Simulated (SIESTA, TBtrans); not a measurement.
# 5 atomic layers of ZnSe(001), Se-terminated, between Pd(100) leads (relaxed at zero bias, lead layers held): electron transport, part 2 of 3

Aim: how much does the transmission of 5 atomic layers of ZnSe(001), Se-terminated, between Pd(100) leads (relaxed at zero bias, lead layers held) hang on the level of theory, and what does each level cost? The current runs along the third cell vector; the first and last atoms are layers of the leads.

SIESTA 5.4.2 and TBtrans 5.4.2; PBE, numerical atomic orbitals (DZP), PseudoDojo norm-conserving files converted to PSML; other levels are named step by step (the session's first sound run).

So far. Step 2 (Relaxing the channel): The path lists 4 of the run's 5 geometries; the energy of the last one is missing from the table. From the first geometry to the last the energy changes by -0.138 eV. Step 3 (The electrode): SIESTA lists orbital radii in bohr. The longest on the lead's atoms, 7.50 bohr, is 3.97 Å, so two such orbitals overlap up to 7.94 Å; the nearest atoms of layers two apart are 10.05 Å apart. The projectors of the pseudopotentials let the Hamiltonian reach a little farther than the overlap.

In doubt: a PseudoDojo file used here is known to give poor structures and forces, which bears on pressures, cells, forces and phonons.

### Step 4. The junction at zero bias, case PBE, DZP, periodic

This step: PBE, numerical atomic orbitals (DZP), PseudoDojo norm-conserving files converted to PSML; periodic run of the junction (SIESTA 5.4.2).

System of this step: 5 atomic layers of ZnSe(001), Se-terminated, between Pd(100) leads as built, then relaxed. The cell holds 31 atoms: 26 Pd, 3 Se and 2 Zn. Cell: a = 3.940 Å, b = 3.940 Å, c = 33.136 Å, α = 90.0°, β = 90.0°, γ = 90.0°. Regions: left electrode layer, 8 atoms (8 Pd); scattering region, 15 atoms (10 Pd, 3 Se and 2 Zn); right electrode layer, 8 atoms (8 Pd). The structure's axis is c.

The junction runs as a periodic cell, and its Hamiltonian is saved for the transmission.

Contents of DEV.fdf:

```
SystemLabel DEV
NumberOfAtoms 31
NumberOfSpecies 3
%block ChemicalSpeciesLabel
  1 46 Pd
  2 34 Se
  3 30 Zn
%endblock ChemicalSpeciesLabel
LatticeConstant 1.0 Ang
%block LatticeVectors
  3.940000 0.000000 0.000000
  0.000000 3.940000 0.000000
  0.000000 0.000000 33.135640
%endblock LatticeVectors
AtomicCoordinatesFormat Ang
%block AtomicCoordinatesAndAtomicSpecies
  0.000000 0.000000 0.985000 1
  1.970000 1.970000 0.985000 1
  1.970000 0.000000 2.955000 1
  0.000000 1.970000 2.955000 1
  0.000000 0.000000 4.925000 1
  1.970000 1.970000 4.925000 1
  1.970000 0.000000 6.895000 1
  0.000000 1.970000 6.895000 1
  -0.000000 0.000000 8.887994 1
  1.970000 1.970000 8.823023 1
  1.970000 -0.000000 10.749972 1
  -0.000000 1.970000 10.914048 1
  0.000000 -0.000000 12.601397 2
  1.970000 -0.000000 14.110800 3
  1.970000 1.970000 15.583261 2
  0.000000 1.970000 17.054998 3
  0.000000 0.000000 18.565119 2
  1.970000 -0.000000 20.250161 1
  -0.000000 1.970000 20.414387 1
  0.000000 0.000000 22.276835 1
  1.970000 1.970000 22.340901 1
  1.970000 -0.000000 24.275267 1
  -0.000000 1.970000 24.268308 1
  0.000000 0.000000 26.240640 1
  1.970000 1.970000 26.240640 1
  1.970000 0.000000 28.210640 1
  0.000000 1.970000 28.210640 1
  0.000000 0.000000 30.180640 1
  1.970000 1.970000 30.180640 1
  1.970000 0.000000 32.150640 1
  0.000000 1.970000 32.150640 1
%endblock AtomicCoordinatesAndAtomicSpecies
XC.Functional GGA
XC.Authors PBE
PAO.BasisSize DZP
PAO.EnergyShift 0.01 Ry
PAO.SplitNorm 0.15
Mesh.Cutoff 300 Ry
ElectronicTemperature 300 K
Spin non-polarized
MaxSCFIterations 200
SCF.MustConverge true
SCF.DM.Tolerance 0.0001
SCF.H.Tolerance 0.001 eV
SCF.Mixer.Method Pulay
SCF.Mixer.Weight 0.05
SCF.Mixer.History 10
WriteMullikenPop 1
%block kgrid.MonkhorstPack
  8 0 0 0.0
  0 8 0 0.0
  0 0 2 0.0
%endblock kgrid.MonkhorstPack
%block TS.Elecs
  Left
  Right
%endblock TS.Elecs
%block TS.Elec.Left
  HS ELEC.TSHS
  DM-init bulk
  chemical-potential Left
  semi-inf-direction -A3
  electrode-position 1
  bulk true
  Eta 0.0001 eV
  Out-of-core true
  tbt.Out-of-core false
%endblock TS.Elec.Left
%block TS.Elec.Right
  HS ELEC.TSHS
  DM-init bulk
  chemical-potential Right
  semi-inf-direction +A3
  electrode-position end -1
  bulk true
  Eta 0.0001 eV
  Out-of-core true
  tbt.Out-of-core false
%endblock TS.Elec.Right
%block TS.ChemPots
  Left
  Right
%endblock TS.ChemPots
%block TS.ChemPot.Left
  mu V/2
  contour.eq
    begin
      C-Left
      T-Left
    end
%endblock TS.ChemPot.Left
%block TS.Contour.C-Left
  part circle
  from -150.0 eV + V/2 to -10 kT + V/2
  points 40
  method g-legendre
%endblock TS.Contour.C-Left
%block TS.Contour.T-Left
  part tail
  from prev to inf
  points 10
  method g-fermi
%endblock TS.Contour.T-Left
%block TS.ChemPot.Right
  mu -V/2
  contour.eq
    begin
      C-Right
      T-Right
    end
%endblock TS.ChemPot.Right
%block TS.Contour.C-Right
  part circle
  from -150.0 eV - V/2 to -10 kT - V/2
  points 40
  method g-legendre
%endblock TS.Contour.C-Right
%block TS.Contour.T-Right
  part tail
  from prev to inf
  points 10
  method g-fermi
%endblock TS.Contour.T-Right
TS.Elecs.Neglect.Principal true
TS.Contours.Eq.Pole 2.5 eV
%block TS.Contours.nEq
  neq
%endblock TS.Contours.nEq
%block TS.Contour.nEq.neq
  part line
  from -|V|/2 - 5 kT to |V|/2 + 5 kT
  delta 0.02 eV
  method mid-rule
%endblock TS.Contour.nEq.neq
Diag.ParallelOverK true
SaveElectrostaticPotential true
DM.UseSaveDM true
SolutionMethod diagon
TS.HS.Save true
```

Launch:

```
$ OMP_NUM_THREADS=1 mpirun -n 4 siesta DEV.fdf > periodic.scf0.out
```

Log:

```text
[set-up: chosen lines alone; mixer, timer, moment and ruler lines and repeats of a warning are left out throughout]
                           *  WELCOME TO SIESTA  *
reinit: Reading from file DEV.fdf
reinit: System Label: DEV
Semicore shell(s) with  8 electrons included in the valence for Pd
Semicore shell(s) with 10 electrons included in the valence for Se
Semicore shell(s) with  8 electrons included in the valence for Zn
# WARNING: This information might be incomplete!
siesta: System type = bulk
initatomlists: Number of atoms, orbitals, and projectors:     31   586   558
redata: Spin configuration                          = none
redata: Mesh Cutoff                                 =   300.0000 Ry
redata: Max. number of SCF Iter                     =      200
Total number of electrons:   556.000000
siesta: k-grid: Number of k-points = 77
Attempting to read DM from file... Failed...
InitMesh: MESH = 48 x 48 x 360 = 829440
InitMesh: Mesh cutoff (required, used) =   300.000   326.224 Ry
[...]
iscf     Eharris(eV)        E_KS(eV)     FreeEng(eV)     dDmax    Ef(eV) dHmax(eV)
   scf:    1   -90858.476974  -108400.673118  -108400.684713  1.952652 -3.420462755.714669
   scf:    2   770500.619804   153637.363930   153637.325391108.061309  5.934730**********
   scf:    3  -118496.290960  -110021.797341  -110021.875217107.318713 -1.614678417.599535
   scf:    4  -114975.507282  -116087.558790  -116087.656816  2.285716 -3.550792225.150969
   scf:    5  -114343.022991  -116490.942592  -116491.042763  1.456793 -3.875646164.395757
   scf:    6  -116632.712503  -116770.603942  -116770.717627  0.151275 -3.894412117.852212
   scf:    7  -116636.620721  -116992.236419  -116992.369039  0.297592 -3.969434 63.729490
   scf:    8  -116329.729821  -116894.284822  -116894.406608  0.321420 -4.071938 86.900673
   scf:    9  -115600.987350  -116360.518727  -116360.602863  0.220408 -4.177416162.305501
   scf:   10  -116373.951197  -116962.957742  -116963.065815  0.319554 -4.345340 84.136628
   scf:   11  -116576.067198  -116801.113197  -116801.215660  0.107081 -4.382087132.336015
   scf:   12  -116683.522799  -116916.024677  -116916.126838  0.258241 -4.495019 63.064992
   scf:   13  -116917.268122  -116998.011034  -116998.113523  0.218593 -4.793463 55.363276
   scf:   14  -116972.184506  -117005.172897  -117005.294447  0.097886 -4.733245 73.405131
   scf:   15  -117072.121639  -117041.408642  -117041.531764  0.050638 -4.620487 57.382478
   scf:   16  -117081.055153  -117066.440751  -117066.575727  0.062871 -4.647613 40.732402
   scf:   17  -117093.165572  -117081.758839  -117081.899185  0.036746 -4.661723 25.962388
   scf:   18  -117103.215788  -117097.663945  -117097.803971  0.048137 -4.742096  6.140118
   scf:   19  -117096.791565  -117097.379827  -117097.520647  0.012625 -4.749054  5.401736
   scf:   20  -117096.422971  -117098.105877  -117098.245921  0.017305 -4.771842  4.968962
   scf:   21  -117098.643262  -117098.442077  -117098.582677  0.008549 -4.775777  2.451231
   scf:   22  -117098.368828  -117098.527700  -117098.668129  0.008606 -4.770189  1.278584
   scf:   23  -117098.132560  -117098.451291  -117098.592151  0.007458 -4.780369  2.474396
   scf:   24  -117098.592070  -117098.541801  -117098.682808  0.003139 -4.780719  0.966343
   scf:   25  -117098.561457  -117098.554365  -117098.695690  0.002355 -4.786008  0.429023
   scf:   26  -117098.559072  -117098.557768  -117098.699338  0.001692 -4.787233  0.138843
   scf:   27  -117098.558520  -117098.558367  -117098.700190  0.001552 -4.788061  0.109220
   scf:   28  -117098.558667  -117098.558550  -117098.700478  0.000525 -4.788472  0.082510
   scf:   29  -117098.558295  -117098.558492  -117098.700811  0.002053 -4.791224  0.043616
   scf:   30  -117098.558284  -117098.558399  -117098.700859  0.000670 -4.792172  0.035559
   scf:   31  -117098.558188  -117098.558300  -117098.700873  0.000546 -4.793659  0.031801
   scf:   32  -117098.558149  -117098.558230  -117098.700891  0.000391 -4.794699  0.017041
   scf:   33  -117098.558168  -117098.558204  -117098.700901  0.000245 -4.795002  0.005527
   scf:   34  -117098.558194  -117098.558199  -117098.700906  0.000081 -4.795226  0.004988
   scf:   35  -117098.558191  -117098.558195  -117098.700908  0.000056 -4.795381  0.005500
   scf:   36  -117098.558193  -117098.558195  -117098.700911  0.000083 -4.795572  0.006086
   scf:   37  -117098.558166  -117098.558182  -117098.700912  0.000107 -4.795813  0.008953
   scf:   38  -117098.558210  -117098.558198  -117098.700915  0.000084 -4.795909  0.002701
   scf:   39  -117098.558203  -117098.558201  -117098.700916  0.000038 -4.795938  0.001780
   scf:   40  -117098.558216  -117098.558209  -117098.700916  0.000042 -4.795881  0.003903
   scf:   41  -117098.558199  -117098.558204  -117098.700917  0.000058 -4.795925  0.001919
   scf:   42  -117098.558203  -117098.558203  -117098.700917  0.000012 -4.795934  0.001496
   scf:   43  -117098.558198  -117098.558201  -117098.700917  0.000015 -4.795959  0.001833
   scf:   44  -117098.558201  -117098.558201  -117098.700917  0.000010 -4.795972  0.001640
   scf:   45  -117098.558205  -117098.558203  -117098.700917  0.000035 -4.796000  0.001363
   scf:   46  -117098.558213  -117098.558208  -117098.700917  0.000026 -4.795957  0.000733
SCF Convergence by DM+H criterion
max |DM_out - DM_in|         :     0.0000258157
max |H_out - H_in|      (eV) :     0.0007328769
SCF cycle converged after 46 iterations
[...]
siesta: E_KS(eV) =          -117098.5582
[...]
Max    0.080467    constrained
[...]
siesta: Final energy (eV):
siesta:  Band Struct. =  -18657.562542
siesta:       Kinetic =   43578.820439
siesta:       Hartree =   50029.808088
siesta:         Edftu =       0.000000
siesta:       Eso     =       0.000000
siesta:    Ext. field =       0.000000
siesta:         Exch. =  -17147.984586
siesta:         Corr. =   -1014.000390
siesta:     Bulk bias =       0.000000
siesta:   Exch.-corr. =  -18161.984976
siesta:  Ion-electron = -147155.787160
siesta:       Ion-ion =  -45389.414600
siesta:       Ekinion =       0.000000
siesta: D3 dispersion =       0.000000
siesta:         Total = -117098.558208
siesta:         Fermi =      -4.795957
siesta: Atomic forces (eV/Ang):
siesta:      1   -0.000000   -0.000000    0.022874
siesta:      2    0.000000    0.000000    0.000972
siesta:      3   -0.000000    0.000000    0.022866
siesta:      4    0.000000   -0.000000   -0.011823
siesta:      5   -0.000000    0.000000   -0.061184
siesta:      6   -0.000000   -0.000000    0.045065
siesta:      7   -0.000000    0.000000   -0.024479
siesta:      8   -0.000000   -0.000000   -0.075458
siesta:      9   -0.000000    0.000000   -0.070563
siesta:     10   -0.000000    0.000000    0.029657
siesta:     11   -0.000000    0.000000   -0.044810
siesta:     12   -0.000000   -0.000000    0.080467
siesta:     13   -0.000000    0.000000   -0.066928
siesta:     14   -0.000000    0.000000    0.012136
siesta:     15   -0.000000    0.000000    0.001128
siesta:     16    0.000000   -0.000000    0.020250
siesta:     17   -0.000000    0.000000    0.049499
siesta:     18   -0.000000   -0.000000   -0.073746
siesta:     19    0.000000    0.000000    0.058798
siesta:     20   -0.000000   -0.000000    0.076665
siesta:     21    0.000000   -0.000000   -0.002852
siesta:     22   -0.000000   -0.000000    0.033306
siesta:     23    0.000000   -0.000000    0.044471
siesta:     24    0.000000    0.000000    0.064440
siesta:     25   -0.000000    0.000000   -0.041544
siesta:     26   -0.000000    0.000000    0.008269
siesta:     27   -0.000000    0.000000   -0.025040
siesta:     28    0.000000    0.000000   -0.012949
siesta:     29    0.000000   -0.000000    0.008963
siesta:     30    0.000000    0.000000   -0.021299
siesta:     31    0.000000   -0.000000    0.006824
siesta: ----------------------------------------
siesta:    Tot   -0.000000    0.000000    0.053975
[...]
WARNING: BASIS_ENTHALPY and BASIS_HARRIS_ENTHALPY files are deprecated. They will be removed in future releases.
[...]
Mulliken Atomic Populations:
Atom #   charge [q] valence [e]  Species
     1     0.000248   17.999752  Pd
     2    -0.001358   18.001358  Pd
     3    -0.000296   18.000296  Pd
     4     0.001671   17.998329  Pd
     5     0.001790   17.998210  Pd
     6    -0.001028   18.001028  Pd
     7     0.002044   17.997956  Pd
     8     0.012927   17.987073  Pd
     9    -0.107143   18.107143  Pd
    10    -0.009508   18.009508  Pd
    11    -0.047021   18.047021  Pd
    12    -0.072865   18.072865  Pd
    13    -0.080709   16.080709  Se
    14     0.547764   19.452236  Zn
    15    -0.493658   16.493658  Se
    16     0.547694   19.452306  Zn
    17    -0.080388   16.080388  Se
    18    -0.073152   18.073152  Pd
    19    -0.046402   18.046402  Pd
    20    -0.107686   18.107686  Pd
    21    -0.008761   18.008761  Pd
    22     0.013175   17.986825  Pd
    23     0.002274   17.997726  Pd
    24     0.000615   17.999385  Pd
    25    -0.002155   18.002155  Pd
    26     0.002494   17.997506  Pd
    27     0.000998   17.999002  Pd
    28    -0.000344   18.000344  Pd
    29    -0.001935   18.001935  Pd
    30     0.000337   17.999663  Pd
    31     0.000378   17.999622  Pd
--------------------
 Total     0.000000
[...]
Job completed
Job completed
```

Wall time 12 min (4 MPI ranks of Arm Neoverse V2, shared host); peak memory 1.5 GiB.

Numbers from this step:

```
free energy  : -117098.7009 eV
Fermi energy : -4.796 eV
orbitals     : 586
lead step    : -0.003696 eV
```

This run is periodic; the leads' self-energies come in only at the next step. Counted from each run's Fermi level, the end layer's on-site energies lie 0.0037 eV from those of the bulk electrode, a small step on average.

(Continued in part 3 of 3.)

[Logs are printed without paths, hosts, clocks, repeated set-up lines and the standing remarks that a program may print on its own settings, such as how far it seeks lower states.]

[Hosts, paths, dates, database ids (printed as entryN), source tags and the programs' standing remarks are cut or masked in the printed files.]

[The hand estimate by Mott's formula is printed only where it lies within 25 % of the full integral.]
